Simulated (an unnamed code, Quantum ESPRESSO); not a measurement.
# Charging Zr(0001), 4 layers, one monolayer of Na on fcc sites, part 2 of 6

Aim: potential against charge for Zr(0001), 4 layers, one monolayer of Na on fcc sites facing a metal electrode, and the capacitance that follows.

Quantum ESPRESSO 7.5; plane-wave DFT, PBE, GBRV ultrasoft pseudopotentials; geometry by the unnamed code with PAW datasets.

So far. Step 2 (Geometry from the unnamed code): The relaxation lowers the energy by 3 meV an atom. Held were the atoms numbered 1 and 2; the forces quoted are those on the free ones.

## (3) Self-consistent run: charge -0.0271 e

ESM with bc3 puts vacuum below and a metal electrode at the cell's upper end, z = c/2, which holds the counter charge and sets the zero of potential. tot_charge counts missing electrons, so a negative value adds electrons. The energies and forces that the log prints for charged cells are not used here.

Level of this step: plane-wave DFT, PBE, GBRV ultrasoft pseudopotentials (Quantum ESPRESSO 7.5).

Input file q0.in:

```
&control
  prefix = 'q0'
  outdir = './out'
  pseudo_dir = './pseudo'
  calculation = 'scf'
  tprnfor = .true.
/
&system
  ibrav = 0
  nat = 5
  ntyp = 2
  ecutwfc = 40
  ecutrho = 200
  occupations = 'smearing'
  smearing = 'mv'
  degauss = 0.02
  assume_isolated = 'esm'
  esm_bc = 'bc3'
  tot_charge = -0.0271
/
&electrons
  conv_thr = 1e-08
  mixing_beta = 0.4
  electron_maxstep = 120
  mixing_mode = 'local-TF'
/
ATOMIC_SPECIES
  Zr  91.2240  zr_pbe_v1.uspp.F.UPF
  Na  22.9898  na_pbe_v1.5.uspp.F.UPF
CELL_PARAMETERS angstrom
  3.22999999998630 0.00000000000000 0.00000000000000
  1.61499999999315 2.79726205421187 0.00000000000000
  0.00000000000000 0.00000000000000 25.71808500000000
ATOMIC_POSITIONS crystal
  Zr  0.666666666667 0.666666666667 -0.185556790088
  Zr  -0.000000000000 -0.000000000000 -0.085522320188
  Zr  0.666666666667 0.666666666667 0.017015882263
  Zr  -0.000000000000 -0.000000000000 0.114954678093
  Na  0.333333333333 0.333333333333 0.230077989858
K_POINTS automatic
  12 12 1 0 0 0
```

The run is started by

```bash
OMP_NUM_THREADS=1 mpirun -n 4 pw.x -nk 4 -in q0.in > q0.out
```

The log of the run:

```text
Program PWSCF v.7.5 starts
[citation notice left out]

     Parallel version (MPI & OpenMP), running on       4 processor cores
     Number of MPI processes:                 4
     Threads/MPI process:                     1

     MPI processes distributed on     1 nodes
[...]
Current dimensions of program PWSCF are:
     Max number of different atomic species (ntypx) = 10
     Max number of k-points (npk) =  40000
     Max angular momentum in pseudopotentials (lmaxx) =  4
     Message from routine setup:
     using ibrav=0 with symmetry is DISCOURAGED, use correct ibrav instead

     K-points division:     npool     =       4
     Subspace diagonalization in iterative solution of the eigenvalue problem:
     a serial algorithm will be used

     G-vector sticks info
     --------------------
     sticks:   dense  smooth     PW     G-vecs:    dense   smooth      PW
     Sum         511     421    121                74985    53775    9387

     Using Slab Decomposition

     bravais-lattice index     =            0
     lattice parameter (alat)  =       6.1038  a.u.
     unit-cell volume          =    1568.0897 (a.u.)^3
     number of atoms/cell      =            5
     number of atomic types    =            2
     number of electrons       =        57.03
     number of Kohn-Sham states=           34
     kinetic-energy cutoff     =      40.0000  Ry
     charge density cutoff     =     200.0000  Ry
     scf convergence threshold =      1.0E-08
     mixing beta               =       0.4000
     number of iterations used =            8  local-TF  mixing
     Exchange-correlation=  SLA  PW   PBX  PBC
                           (   1   4   3   4   0   0   0)

     Effective Screening Medium Method
     =================================
     Boundary Conditions: Vacuum-Slab-Metal
     total charge in unit cell        =  -0.0271
     grid points for fit at edges     =        4

     celldm(1)=   6.103815  celldm(2)=   0.000000  celldm(3)=   0.000000
     celldm(4)=   0.000000  celldm(5)=   0.000000  celldm(6)=   0.000000

     crystal axes: (cart. coord. in units of alat)
               a(1) = (   1.000000   0.000000   0.000000 )
               a(2) = (   0.500000   0.866025   0.000000 )
               a(3) = (   0.000000   0.000000   7.962255 )

     reciprocal axes: (cart. coord. in units 2 pi/alat)
               b(1) = (  1.000000 -0.577350  0.000000 )
               b(2) = (  0.000000  1.154701  0.000000 )
               b(3) = (  0.000000  0.000000  0.125593 )

     PseudoPot. # 1 for Zr read from file:
     ./pseudo/zr_pbe_v1.uspp.F.UPF
     Pseudo is Ultrasoft + core correction, Zval = 12.0
     Generated by new atomic code, or converted to UPF format
     Using radial grid of  887 points,  6 beta functions with:
                l(1) =   0
                l(2) =   0
                l(3) =   1
                l(4) =   1
                l(5) =   2
                l(6) =   2
     Q(r) pseudized with  6 coefficients,  rinner =    1.200   1.200   1.200
                                                       1.200   1.200

     PseudoPot. # 2 for Na read from file:
     ./pseudo/na_pbe_v1.5.uspp.F.UPF
     Pseudo is Ultrasoft, Zval =  9.0
     Generated by new atomic code, or converted to UPF format
     Using radial grid of  819 points,  5 beta functions with:
                l(1) =   0
                l(2) =   0
                l(3) =   1
                l(4) =   1
                l(5) =   2
     Q(r) pseudized with  8 coefficients,  rinner =    1.250   1.250   1.250
                                                       1.250   1.250

     atomic species   valence    mass     pseudopotential
     Zr               12.00    91.22400     Zr( 1.00)
     Na                9.00    22.98980     Na( 1.00)

      6 Sym. Ops. (no inversion) found

   Cartesian axes

     site n.     atom                  positions (alat units)
         1        Zr     tau(   1) = (   1.0000000   0.5773503  -1.4774506  )
         2        Zr     tau(   2) = (  -0.0000000  -0.0000000  -0.6809506  )
         3        Zr     tau(   3) = (   1.0000000   0.5773503   0.1354848  )
         4        Zr     tau(   4) = (   0.0000000   0.0000000   0.9152985  )
         5        Na     tau(   5) = (   0.5000000   0.2886751   1.8319397  )

     number of k points=    19  Marzari-Vanderbilt smearing, width (Ry)=  0.0200
                       cart. coord. in units 2pi/alat
        k(    1) = (   0.0000000   0.0000000   0.0000000), wk =   0.0138889
        k(    2) = (   0.0000000   0.0962250   0.0000000), wk =   0.0833333
        k(    3) = (   0.0000000   0.1924501   0.0000000), wk =   0.0833333
        k(    4) = (   0.0000000   0.2886751   0.0000000), wk =   0.0833333
        k(    5) = (   0.0000000   0.3849002   0.0000000), wk =   0.0833333
        k(    6) = (   0.0000000   0.4811252   0.0000000), wk =   0.0833333
        k(    7) = (   0.0000000  -0.5773503   0.0000000), wk =   0.0416667
        k(    8) = (   0.0833333   0.1443376   0.0000000), wk =   0.0833333
        k(    9) = (   0.0833333   0.2405626   0.0000000), wk =   0.1666667
        k(   10) = (   0.0833333   0.3367877   0.0000000), wk =   0.1666667
[...]
k(   19) = (   0.3333333  -0.5773503   0.0000000), wk =   0.0277778

     Dense  grid:    74985 G-vectors     FFT dimensions: (  27,  27, 225)

     Smooth grid:    53775 G-vectors     FFT dimensions: (  25,  25, 200)

     Check: negative core charge=   -0.000001

     Initial potential from superposition of free atoms

     starting charge      56.9851, renormalised to      57.0271

     negative rho (up, down):  2.421E-01 0.000E+00
     Starting wfcs are   57 randomized atomic wfcs

     Self-consistent Calculation

     iteration #  1     ecut=    40.00 Ry     beta= 0.40
     Davidson diagonalization with overlap
     ethr =  1.00E-02,  avg # of iterations =  1.5

     negative rho (up, down):  2.415E-01 0.000E+00

     total energy              =    -491.75234469 Ry
     estimated scf accuracy    <      13.85916575 Ry

     iteration #  2     ecut=    40.00 Ry     beta= 0.40
[...]
negative rho (up, down):  2.416E-01 0.000E+00

[...]
total energy              =    -491.76092855 Ry
     estimated scf accuracy    <       3.08431916 Ry

[...]
iteration #  9     ecut=    40.00 Ry     beta= 0.40
[...]
c_bands:  2 eigenvalues not converged
     c_bands:  3 eigenvalues not converged
[...]
negative rho (up, down):  2.455E-01 0.000E+00

[...]
total energy              =    -491.95642145 Ry
     estimated scf accuracy    <       0.22996169 Ry

     iteration # 10     ecut=    40.00 Ry     beta= 0.40
[...]
c_bands:  1 eigenvalues not converged
[...]
negative rho (up, down):  2.454E-01 0.000E+00

[...]
total energy              =    -491.94128595 Ry
     estimated scf accuracy    <       0.26499146 Ry

     iteration # 11     ecut=    40.00 Ry     beta= 0.40
[...]
negative rho (up, down):  2.491E-01 0.000E+00

[...]
total energy              =    -491.96079924 Ry
     estimated scf accuracy    <       0.09348062 Ry

     iteration # 12     ecut=    40.00 Ry     beta= 0.40
[...]
negative rho (up, down):  2.496E-01 0.000E+00

[...]
total energy              =    -491.98274004 Ry
     estimated scf accuracy    <       0.04117669 Ry

[... 27 further iterations ...]
     iteration # 40     ecut=    40.00 Ry     beta= 0.40
[...]
negative rho (up, down):  2.460E-01 0.000E+00

[...]
total energy              =    -491.84957960 Ry
     estimated scf accuracy    <       0.00000169 Ry

     iteration # 41     ecut=    40.00 Ry     beta= 0.40
[...]
negative rho (up, down):  2.459E-01 0.000E+00

[...]
total energy              =    -491.84962572 Ry
     estimated scf accuracy    <       0.00000384 Ry

     iteration # 42     ecut=    40.00 Ry     beta= 0.40
[...]
negative rho (up, down):  2.460E-01 0.000E+00

[...]
total energy              =    -491.84956443 Ry
     estimated scf accuracy    <       0.00000366 Ry

     iteration # 43     ecut=    40.00 Ry     beta= 0.40
[...]
negative rho (up, down):  2.460E-01 0.000E+00

[...]
total energy              =    -491.84910769 Ry
     estimated scf accuracy    <       0.00000036 Ry

     iteration # 44     ecut=    40.00 Ry     beta= 0.40
[...]
c_bands:  2 eigenvalues not converged
[...]
negative rho (up, down):  2.459E-01 0.000E+00

[...]
total energy              =    -491.84926439 Ry
     estimated scf accuracy    <       0.00000173 Ry

     iteration # 45     ecut=    40.00 Ry     beta= 0.40
[...]
negative rho (up, down):  2.459E-01 0.000E+00

[...]
total energy              =    -491.84930791 Ry
     estimated scf accuracy    <       0.00000049 Ry

     iteration # 46     ecut=    40.00 Ry     beta= 0.40
[...]
negative rho (up, down):  2.459E-01 0.000E+00

[...]
total energy              =    -491.84939748 Ry
     estimated scf accuracy    <       0.00000005 Ry

     iteration # 47     ecut=    40.00 Ry     beta= 0.40
[...]
c_bands:  4 eigenvalues not converged
     c_bands:  1 eigenvalues not converged
[...]
negative rho (up, down):  2.459E-01 0.000E+00

[...]
total energy              =    -491.84938965 Ry
     estimated scf accuracy    <       0.00000005 Ry

     iteration # 48     ecut=    40.00 Ry     beta= 0.40
[...]
c_bands:  2 eigenvalues not converged
[...]
negative rho (up, down):  2.459E-01 0.000E+00

[...]
total energy              =    -491.84946194 Ry
     estimated scf accuracy    <       0.00000003 Ry

     iteration # 49     ecut=    40.00 Ry     beta= 0.40
[...]
negative rho (up, down):  2.459E-01 0.000E+00

[...]
End of self-consistent calculation

          k = 0.0000 0.0000 0.0000 (  6709 PWs)   bands (ev):

   -53.7265 -49.8803 -49.7697 -49.5478 -49.4797 -28.1547 -28.0440 -27.6210
   -27.5103 -27.5103 -27.4035 -27.4035 -27.2797 -27.2152 -27.2152 -27.1507
   -27.1507 -25.6334 -25.6133 -25.6133  -6.1009  -5.3480  -4.4617  -3.8871
    -3.2836  -1.1034  -0.8883  -0.3646  -0.2229   0.0001   0.0073   0.0409
     0.0415   0.1362

          k = 0.0000 0.0962 0.0000 (  6685 PWs)   bands (ev):

   -53.7258 -49.8745 -49.7637 -49.5417 -49.4753 -28.1397 -28.0357 -27.6355
   -27.5506 -27.5214 -27.4497 -27.4152 -27.2924 -27.2446 -27.2270 -27.1928
   -27.1590 -25.6323 -25.6211 -25.6151  -5.9113  -5.1671  -4.2859  -3.7033
    -3.1470  -1.1171  -0.8910  -0.5278  -0.4671  -0.2134  -0.1686   0.1129
     0.1408   0.2020

          k = 0.0000 0.1925 0.0000 (  6653 PWs)   bands (ev):

   -53.7241 -49.8587 -49.7473 -49.5247 -49.4634 -28.0990 -28.0144 -27.7184
   -27.6422 -27.5518 -27.5463 -27.4470 -27.3903 -27.2982 -27.2673 -27.2585
   -27.1822 -25.6424 -25.6291 -25.6199  -5.3821  -4.6740  -3.8237  -3.2243
    -2.7742  -1.3793  -1.0906  -0.9180  -0.7228  -0.5677  -0.5057  -0.0496
     0.1470   0.5717

          k = 0.0000 0.2887 0.0000 (  6673 PWs)   bands (ev):

   -53.7218 -49.8370 -49.7246 -49.5010 -49.4475 -28.0497 -27.9917 -27.8733
   -27.7867 -27.6336 -27.5930 -27.5288 -27.4899 -27.4020 -27.3005 -27.2891
   -27.2145 -25.6712 -25.6264 -25.6247  -4.6423  -4.0376  -3.3107  -2.7668
    -2.3878  -1.8045  -1.4735  -1.2380  -0.9595  -0.7477  -0.4568  -0.0811
     0.0109   0.5630

          k = 0.0000 0.3849 0.0000 (  6690 PWs)   bands (ev):

   -53.7195 -49.8152 -49.7019 -49.4764 -49.4324 -28.0632 -28.0087 -27.9834
   -27.9238 -27.7300 -27.6394 -27.6338 -27.5324 -27.4480 -27.3414 -27.3201
   -27.2472 -25.6998 -25.6330 -25.6204  -3.9473  -3.5861  -3.1245  -2.7959
    -2.2849  -2.0719  -1.7368  -1.2764  -0.7446  -0.3479  -0.1968   0.0249
     0.1947   0.3359

          k = 0.0000 0.4811 0.0000 (  6716 PWs)   bands (ev):

   -53.7178 -49.7992 -49.6852 -49.4574 -49.4221 -28.1672 -28.0810 -28.0386
   -27.9593 -27.7733 -27.6877 -27.6633 -27.5632 -27.4574 -27.3709 -27.3533
   -27.2713 -25.7207 -25.6378 -25.6173  -3.6152  -3.4835  -3.2116  -3.0050
    -2.4312  -2.0904  -1.7194  -1.1014  -0.4906  -0.0168   0.1514   0.2997
     0.5262   0.8641

[...]
the Fermi energy is    -0.8472 ev

!    total energy              =    -491.84943055 Ry
     estimated scf accuracy    <          1.8E-09 Ry
     smearing contrib. (-TS)   =      -0.00121869 Ry
     internal energy E=F+TS    =    -491.84821186 Ry

     The total energy is F=E-TS. E is the sum of the following terms:
     one-electron contribution =  -50713.78925744 Ry
     hartree contribution      =   25348.56384680 Ry
     xc contribution           =     -85.26002477 Ry
     ewald contribution        =   24958.63722355 Ry

     convergence has been achieved in  49 iterations

     negative rho (up, down):  2.459E-01 0.000E+00

     Forces acting on atoms (cartesian axes, Ry/au):

     atom    1 type  1   force =     0.00000000    0.00000000    0.01756519
     atom    2 type  1   force =     0.00000000    0.00000000   -0.01743680
     atom    3 type  1   force =     0.00000000    0.00000000    0.00138069
     atom    4 type  1   force =     0.00000000    0.00000000   -0.00224170
     atom    5 type  2   force =     0.00000000    0.00000000    0.00096095

     Total force =     0.024908     Total SCF correction =     0.000235

[...]
=------------------------------------------------------------------------------=
   JOB DONE.
=------------------------------------------------------------------------------=
[...]
```

This step gave:

```
Fermi energy                                                   : -0.8472 eV
vacuum line at the lower end of the cell, over the Fermi level : 4.179 eV
slope of the potential above                                   : -0.5404 eV/Å
vacuum line at the upper end of the cell, over the Fermi level : 0.8474 eV
```

Electrostatic potential energy of an electron; zero at the Fermi level. Table of potential energy, planar mean by z:

```csv
z (Å),"potential energy, planar mean (eV)"
-12.5,4.18
-12.0,4.18
-11.5,4.18
-11.0,4.18
-10.5,4.18
-10.0,4.18
-9.5,4.17
-9.0,4.17
-8.5,4.16
-8.0,4.12
-7.5,4.01
-7.0,3.69
-6.5,2.77
-6.0,0.368
-5.5,-6.71
-5.0,-23.4
-4.5,-21.8
-4.0,-4.95
-3.5,-0.156
-3.0,-4.34
-2.5,-20.7
-2.0,-23.8
-1.5,-6.77
-1.0,-0.166
-0.5,-2.23
0.0,-15.9
0.5,-26.1
1.0,-11.2
1.5,-1.21
2.0,-2.20
2.5,-15.3
3.0,-26.4
3.5,-12.2
4.0,-1.02
4.5,1.70
5.0,0.832
5.5,15.5
6.0,31.0
6.5,4.57
7.0,0.500
7.5,1.89
8.0,2.52
8.5,2.72
9.0,2.69
9.5,2.55
10.0,2.34
10.5,2.10
11.0,1.84
11.5,1.58
12.0,1.31
12.5,1.04
```

Routines nest. By routine:

```csv
routine,calls
PWSCF,1
electrons,1
c_bands,49
cegterg,246
h_psi,1556
fftw,49958
vloc_psi,1556
sum_band,49
mix_rho,49
ffts,5745
calbec,1821
h_psi:calbec,1556
add_vuspsi,1556
s_psi,1556
```

The run needed 49 iterations to bring the estimated error under 1e-08 Ry.

Inside the slab this potential holds the local part of the pseudopotentials, which can be repulsive at the nuclei; only its value in the vacuum has a meaning of its own.

Gauss's law asks for a slope of 180.95 q/A = -0.543 eV/Å in the gap; the run gives -0.540.

[end of part 2 of 6]

[Logs are printed without paths, hosts, clocks, repeated set-up lines and the standing remarks that a program may print on its own settings, such as how far it seeks lower states.]

[Hosts, paths, dates, database ids (printed as entryN), source tags and the programs' standing remarks are cut or masked in the printed files.]

[Maps of the electrostatic potential energy from the unnamed code leave out the sawtooth potential of an applied field or a dipole correction, so their vacuum need not be flat; planar profiles and work functions include it.]
